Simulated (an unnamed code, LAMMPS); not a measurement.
# A vacancy of B at several sites of glassy 79B2O3-21CaO (mol %) (83 atoms), part 3 of 6

Aim: make a vacancy of B at several sites of glassy 79B2O3-21CaO (mol %) (83 atoms), relax each, and compare their energies.

unnamed code; Kohn-Sham DFT, PBE, PAW (set soft_2), plane waves.

The cell: 30 B, 4 Ca and 49 O. The quench rate of 100 K/ps is orders of magnitude faster than experiment. The starting topology of bonds comes from the classical model. Only the Γ point is sampled, in a cell whose shortest periodic width is 10 Å.

So far. Step 3 (Relaxation): The relaxation converged after 18 steps, 9.26 eV below its start, with a largest force component of 0.038 eV/Å. Step 5 (Vacancy of B, site B22): The relaxation converged after 15 steps, 0.664 eV below its start, with a largest force component of 0.037 eV/Å.

## 6. Vacancy of B, site B11

The site has 4 bonded neighbours (O4) at 1.48 Å on average. 

File input.yaml:

```yaml
crystal:
  lattice:
    - [9.64988, 0.0, 0.0]
    - [0.0, 9.64988, 0.0]
    - [0.0, 0.0, 9.64988]
  atoms:
    [... atom lines 1 to 7 left out ...]
    - { symbol: B, position: [0.87143, 0.73966, 0.80347] }
    - { symbol: B, position: [0.38421, 0.87355, 0.36472] }
    - { symbol: B, position: [0.8337, 0.38993, 0.36868] }
    - { symbol: B, position: [0.80587, 0.6649, 0.33748] }
    - { symbol: B, position: [0.71625, 0.87084, 0.95119] }
    - { symbol: B, position: [0.02474, 0.29729, 0.64781] }
    - { symbol: B, position: [0.74411, 0.30848, 0.67384] }
    [... atom lines 15 to 82 left out ...]
magnetization:
  spin_polarized: true
kpoints:
  mp_grid: { grid: [1, 1, 1] }
hamiltonian:
  xc: pbe
scf:
  occupations: { method: fermi_dirac, width: 0.025 }
  lower_state_search: "off"
output:
  forces: true
  eigenvalues: true
relax:
  f_tol: 0.05
  max_steps: 90
```

On the command line:

```sh
> dft run input.yaml --threads 4 --pin off --max-ram 8192MiB --backend cpu --events-out ev --progress --plain --runs-dir out
```

Numbers of over 12 decimals in the logs are rounded to 6 here.

Output:

```text
[...]
Crystal: 82 atoms, lattice volume = 898.599 Å³
Basis set: ecut = 420 eV, 17557 PW (Γ), exchange–correlation on 144×144×144 points (8 copies of the dense FFT grid, shifted against one another)
Bands: 294, of which v1, the nominal top of the filled ones, is band 211 counted from 1 (210 counted from 0)
Symmetry: 1 space group operations
[...]
k-points: 1
[...]
Starting moments: Σ|m| = 2.4 μB on 4 of 82 sites
[...]
SCF iter   1: F=—  HF=-39700.728020 eV  |F-HF|=—  |Δ(HF+E_count)|=         —  Δρ=5.75e-2 (↑5.59e-2 ↓5.75e-2)  dr2=1.29e2  dr2_m=7.17e-1  M=1.255 μB ∫|m|=1.868 μB  β_m=0.30  ethr=3.10e-3  ⟨swp⟩=9.0  Hψ=2987  notcnv=0  defer=120
[...]
SCF iter   3: F=—  HF=-39666.809606 eV  |F-HF|=—  |Δ(HF+E_count)|=    8.93e0  Δρ=2.99e-2 (↑2.73e-2 ↓2.99e-2)  dr2=3.47e1  dr2_m=5.34e-1  M=1.000 μB ∫|m|=1.360 μB  β_m=0.30  ethr=3.10e-3  ⟨swp⟩=4.0  Hψ=1570  notcnv=0  defer=153
[...]
SCF iter   8: F=—  HF=-39659.834409 eV  |F-HF|=—  |Δ(HF+E_count)|=   5.83e-2  Δρ=4.72e-3 (↑3.27e-3 ↓4.72e-3)  dr2=1.86e-1  dr2_m=8.84e-2  M=3.000 μB ∫|m|=3.136 μB  β_m=0.30  ethr=1.11e-4  ⟨swp⟩=2.5  Hψ=728  notcnv=0  defer=152
[...]
SCF iter  10: F=—  HF=-39659.885364 eV  |F-HF|=—  |Δ(HF+E_count)|=   4.87e-3  Δρ=4.86e-3 (↑2.38e-3 ↓4.86e-3)  dr2=3.55e-1  dr2_m=5.33e-2  M=3.000 μB ∫|m|=3.156 μB  β_m=0.23  ethr=4.42e-5  ⟨swp⟩=2.0  Hψ=744  notcnv=0  defer=152
[...]
SCF iter  16: F=—  HF=-39659.945218 eV  |F-HF|=—  |Δ(HF+E_count)|=   5.46e-5  Δρ=2.32e-4 (↑2.70e-5 ↓2.32e-4)  dr2=6.47e-4  dr2_m=1.11e-4  M=3.000 μB ∫|m|=3.189 μB  β_m=0.51  ethr=6.46e-7  ⟨swp⟩=1.0  Hψ=436  notcnv=0  defer=152
SCF iter  17: F=-39659.945229 eV  HF=-39659.945244 eV  |F-HF|=1.49e-5  |Δ(HF+E_count)|=   2.63e-5  Δρ=4.49e-5 (↑9.41e-6 ↓4.49e-5)  dr2=2.68e-5  dr2_m=3.87e-6  M=3.000 μB ∫|m|=3.189 μB  ethr=1.48e-8  ⟨swp⟩=16.0  Hψ=4171  notcnv=0
SCF 1 converged in 17 iterations: F = -39659.945229 eV  dr2 = 2.68e-5
[...]
relax step   1: F+E_penalty+E_count = -39659.94522904 eV  Δ(F+E_penalty+E_count) = +0.000e0 eV  max|allowed force component| = 1.556e0 eV/Å  Δτ_max = 0.0000 Å  (17 SCF iters, dr2 threshold 6.25e-5 eV, accepted)
[... from here on, the SCF cycles and remarks between the steps are left out ...]
relax step   2: F+E_penalty+E_count = -39660.61704161 eV  Δ(F+E_penalty+E_count) = -6.718e-1 eV  max|allowed force component| = 7.555e-1 eV/Å  Δτ_max = 0.1946 Å  (14 SCF iters, dr2 threshold 1.00e-4 eV, accepted)
relax step   3: F+E_penalty+E_count = -39660.87320810 eV  Δ(F+E_penalty+E_count) = -2.562e-1 eV  max|allowed force component| = 3.020e-1 eV/Å  Δτ_max = 0.1955 Å  (14 SCF iters, dr2 threshold 3.57e-5 eV, accepted)
relax step   4: F+E_penalty+E_count = -39660.99760479 eV  Δ(F+E_penalty+E_count) = -1.244e-1 eV  max|allowed force component| = 3.763e-1 eV/Å  Δτ_max = 0.1949 Å  (18 SCF iters, dr2 threshold 1.46e-5 eV, accepted)
relax step   5: F+E_penalty+E_count = -39661.07189525 eV  Δ(F+E_penalty+E_count) = -7.429e-2 eV  max|allowed force component| = 3.779e-1 eV/Å  Δτ_max = 0.1494 Å  (16 SCF iters, dr2 threshold 2.26e-5 eV, accepted)
relax step   6: F+E_penalty+E_count = -39661.13811210 eV  Δ(F+E_penalty+E_count) = -6.622e-2 eV  max|allowed force component| = 3.685e-1 eV/Å  Δτ_max = 0.1950 Å  (13 SCF iters, dr2 threshold 1.00e-4 eV, accepted)
relax step   7: F+E_penalty+E_count = -39661.19289112 eV  Δ(F+E_penalty+E_count) = -5.478e-2 eV  max|allowed force component| = 5.508e-1 eV/Å  Δτ_max = 0.1954 Å  (13 SCF iters, dr2 threshold 1.00e-4 eV, accepted)
relax step   8: F+E_penalty+E_count = -39661.24367538 eV  Δ(F+E_penalty+E_count) = -5.078e-2 eV  max|allowed force component| = 7.022e-1 eV/Å  Δτ_max = 0.1197 Å  (11 SCF iters, dr2 threshold 1.00e-4 eV, accepted)
relax step   9: F+E_penalty+E_count = -39661.33273308 eV  Δ(F+E_penalty+E_count) = -8.906e-2 eV  max|allowed force component| = 2.012e-1 eV/Å  Δτ_max = 0.2000 Å  (13 SCF iters, dr2 threshold 1.00e-4 eV, accepted)
relax step  10: F+E_penalty+E_count = -39661.39123267 eV  Δ(F+E_penalty+E_count) = -5.850e-2 eV  max|allowed force component| = 2.813e-1 eV/Å  Δτ_max = 0.1967 Å  (14 SCF iters, dr2 threshold 3.32e-6 eV, accepted)
relax step  11: F+E_penalty+E_count = -39661.43731383 eV  Δ(F+E_penalty+E_count) = -4.608e-2 eV  max|allowed force component| = 3.689e-1 eV/Å  Δτ_max = 0.1958 Å  (15 SCF iters, dr2 threshold 6.49e-6 eV, accepted)
relax step  12: F+E_penalty+E_count = -39661.48569571 eV  Δ(F+E_penalty+E_count) = -4.838e-2 eV  max|allowed force component| = 5.436e-1 eV/Å  Δτ_max = 0.1750 Å  (13 SCF iters, dr2 threshold 1.00e-4 eV, accepted)
relax step  13: F+E_penalty+E_count = -39661.53308288 eV  Δ(F+E_penalty+E_count) = -4.739e-2 eV  max|allowed force component| = 5.581e-1 eV/Å  Δτ_max = 0.1702 Å  (12 SCF iters, dr2 threshold 1.00e-4 eV, accepted)
relax step  14: F+E_penalty+E_count = -39661.58344956 eV  Δ(F+E_penalty+E_count) = -5.037e-2 eV  max|allowed force component| = 2.716e-1 eV/Å  Δτ_max = 0.0808 Å  (10 SCF iters, dr2 threshold 1.00e-4 eV, accepted)
relax step  15: F+E_penalty+E_count = -39661.63727335 eV  Δ(F+E_penalty+E_count) = -5.382e-2 eV  max|allowed force component| = 3.698e-1 eV/Å  Δτ_max = 0.2000 Å  (15 SCF iters, dr2 threshold 1.75e-5 eV, accepted)
relax step  16: F+E_penalty+E_count = -39661.67864352 eV  Δ(F+E_penalty+E_count) = -4.137e-2 eV  max|allowed force component| = 2.568e-1 eV/Å  Δτ_max = 0.0696 Å  (12 SCF iters, dr2 threshold 3.24e-5 eV, accepted)
relax step  17: F+E_penalty+E_count = -39661.70467057 eV  Δ(F+E_penalty+E_count) = -2.603e-2 eV  max|allowed force component| = 6.099e-1 eV/Å  Δτ_max = 0.2000 Å  (15 SCF iters, dr2 threshold 3.18e-5 eV, accepted)
relax step  18: F+E_penalty+E_count = -39661.82414145 eV  Δ(F+E_penalty+E_count) = -1.195e-1 eV  max|allowed force component| = 7.897e-1 eV/Å  Δτ_max = 0.0759 Å  (14 SCF iters, dr2 threshold 1.00e-4 eV, accepted)
relax step  19: F+E_penalty+E_count = -39662.28649269 eV  Δ(F+E_penalty+E_count) = -4.624e-1 eV  max|allowed force component| = 1.568e0 eV/Å  Δτ_max = 0.1948 Å  (10 SCF iters, dr2 threshold 1.00e-4 eV, accepted)
relax step  20: F+E_penalty+E_count = -39662.38222608 eV  Δ(F+E_penalty+E_count) = -9.573e-2 eV  max|allowed force component| = 1.705e0 eV/Å  Δτ_max = 0.1968 Å  (12 SCF iters, dr2 threshold 1.00e-4 eV, accepted)
relax step  21: F+E_penalty+E_count = -39662.58392834 eV  Δ(F+E_penalty+E_count) = -2.017e-1 eV  max|allowed force component| = 5.608e-1 eV/Å  Δτ_max = 0.1301 Å  (9 SCF iters, dr2 threshold 1.00e-4 eV, accepted)
relax step  22: F+E_penalty+E_count = -39662.62834928 eV  Δ(F+E_penalty+E_count) = -4.442e-2 eV  max|allowed force component| = 4.341e-1 eV/Å  Δτ_max = 0.0738 Å  (11 SCF iters, dr2 threshold 3.40e-5 eV, accepted)
relax step  23: F+E_penalty+E_count = -39662.66295534 eV  Δ(F+E_penalty+E_count) = -3.461e-2 eV  max|allowed force component| = 2.280e-1 eV/Å  Δτ_max = 0.0433 Å  (10 SCF iters, dr2 threshold 2.04e-5 eV, accepted)
relax step  24: F+E_penalty+E_count = -39662.67778119 eV  Δ(F+E_penalty+E_count) = -1.483e-2 eV  max|allowed force component| = 1.617e-1 eV/Å  Δτ_max = 0.0332 Å  (9 SCF iters, dr2 threshold 1.43e-5 eV, accepted)
relax step  25: F+E_penalty+E_count = -39662.68640451 eV  Δ(F+E_penalty+E_count) = -8.623e-3 eV  max|allowed force component| = 1.040e-1 eV/Å  Δτ_max = 0.0426 Å  (10 SCF iters, dr2 threshold 7.21e-6 eV, accepted)
relax step  26: F+E_penalty+E_count = -39662.65388653 eV  Δ(F+E_penalty+E_count) = +3.252e-2 eV  max|allowed force component| = 4.044e-1 eV/Å  Δτ_max = 0.2000 Å  (13 SCF iters, dr2 threshold 4.47e-6 eV, rejected (line search))
relax step  27: F+E_penalty+E_count = -39662.69938170 eV  Δ(F+E_penalty+E_count) = -1.298e-2 eV  max|allowed force component| = 7.915e-2 eV/Å  Δτ_max = 0.0856 Å  (15 SCF iters, accepted)
relax step  28: F+E_penalty+E_count = -39662.70294331 eV  Δ(F+E_penalty+E_count) = -3.562e-3 eV  max|allowed force component| = 9.565e-2 eV/Å  Δτ_max = 0.0551 Å  (10 SCF iters, dr2 threshold 2.59e-6 eV, accepted)
relax step  29: F+E_penalty+E_count = -39662.71304127 eV  Δ(F+E_penalty+E_count) = -1.010e-2 eV  max|allowed force component| = 1.099e-1 eV/Å  Δτ_max = 0.1500 Å  (10 SCF iters, dr2 threshold 5.30e-6 eV, accepted)
relax step  30: F+E_penalty+E_count = -39662.71885702 eV  Δ(F+E_penalty+E_count) = -5.816e-3 eV  max|allowed force component| = 1.509e-1 eV/Å  Δτ_max = 0.0728 Å  (10 SCF iters, dr2 threshold 1.21e-5 eV, accepted)
relax step  31: F+E_penalty+E_count = -39662.72771018 eV  Δ(F+E_penalty+E_count) = -8.853e-3 eV  max|allowed force component| = 8.650e-2 eV/Å  Δτ_max = 0.0378 Å  (8 SCF iters, dr2 threshold 2.28e-5 eV, accepted)
relax step  32: F+E_penalty+E_count = -39662.73407934 eV  Δ(F+E_penalty+E_count) = -6.369e-3 eV  max|allowed force component| = 1.011e-1 eV/Å  Δτ_max = 0.0599 Å  (15 SCF iters, accepted)
relax step  33: F+E_penalty+E_count = -39662.73609833 eV  Δ(F+E_penalty+E_count) = -2.019e-3 eV  max|allowed force component| = 1.347e-1 eV/Å  Δτ_max = 0.0750 Å  (9 SCF iters, dr2 threshold 3.36e-6 eV, accepted)
relax step  34: F+E_penalty+E_count = -39662.72842787 eV  Δ(F+E_penalty+E_count) = +7.670e-3 eV  max|allowed force component| = 1.991e-1 eV/Å  Δτ_max = 0.0548 Å  (10 SCF iters, dr2 threshold 1.81e-5 eV, rejected (line search))
relax step  35: F+E_penalty+E_count = -39662.74048221 eV  Δ(F+E_penalty+E_count) = -4.384e-3 eV  max|allowed force component| = 5.833e-2 eV/Å  Δτ_max = 0.0168 Å  (15 SCF iters, accepted)
relax step  36: F+E_penalty+E_count = -39662.73548088 eV  Δ(F+E_penalty+E_count) = +5.001e-3 eV  max|allowed force component| = 1.976e-1 eV/Å  Δτ_max = 0.1000 Å  (14 SCF iters, rejected (line search))
relax step  37: F+E_penalty+E_count = -39662.74270068 eV  Δ(F+E_penalty+E_count) = -2.218e-3 eV  max|allowed force component| = 3.544e-2 eV/Å  Δτ_max = 0.0239 Å  (13 SCF iters, accepted)
SCF converged after 13 iterations
Magnetization: 1.0000 μB (211.0000 up, 210.0000 down)
Absolute magnetization: 1.1003 μB (∫|ρ↑−ρ↓|, with the PAW one-centre terms)
[...]
Per-site moments (μB) at R_I (Å): [(-6.800895108248908e-7, 0.557908), (-3.8073999998306656e-6, 0.553037), (-3.967780165803399e-5, 0.562336), (-3.5390534449981574e-6, 0.547933), (0.000341678, 0.563453), [...]
Free energy (F): -39662.742701 eV
[...]
Internal energy: -39662.739877 eV  (E = F + TS)
E sigma→0 (E₀):  -39662.741289 eV
Entropy (-TS):   -0.002824 eV (-0.034 meV/atom)
Fermi energy:    3.406926 eV
[...]
Σ components = -39662.742701   (vs F -39662.742701, Δ=0.00e0)
--- Forces (eV/Å), atoms counted from 1 ---
  atom   1  B     -0.00035980     0.00007835    -0.00583277
  atom   2  B     -0.00049565     0.00027265    -0.00208632
  atom   3  B      0.00814185    -0.00139529     0.00145978
  atom   4  B     -0.01006756    -0.01982103     0.01007696
[...]
atom  82  O      0.00030507    -0.00154655    -0.00280266
  max |Σ_I F_I| component: 9.45e-5 eV/Å
--- Band table (eV) ---
[...]
--- Relaxed structure (37 steps of the walk, 34 accepted, 0 SCFs on fresh bases) ---
  F+E_penalty+E_count = -39662.74270068 eV   max|allowed force component| = 3.544e-2 eV/Å
  atoms:
    - { symbol: B, position: [0.343340, 0.317255, 0.315884] }
    - { symbol: B, position: [0.168768, 0.226552, 0.868457] }
    - { symbol: B, position: [0.511895, 0.510140, 0.692033] }
    - { symbol: B, position: [0.066317, 0.071359, 0.504337] }
[...]
- { symbol: O, position: [0.704096, 0.945621, 0.589615] }
```

Run time: 6.8 min. Hardware: 4 threads of Intel Xeon Platinum 8488C (Sapphire Rapids), shared host; peak memory 1.8 GiB.

The relaxation converged after 37 steps, 2.80 eV below its start, with a largest force component of 0.035 eV/Å.

(Continued in part 4 of 6.)

[Logs are printed without paths, hosts, clocks, repeated set-up lines and the standing remarks that a program may print on its own settings, such as how far it seeks lower states.]

[Hosts, paths, dates, database ids (printed as entryN), source tags and the programs' standing remarks are cut or masked in the printed files.]
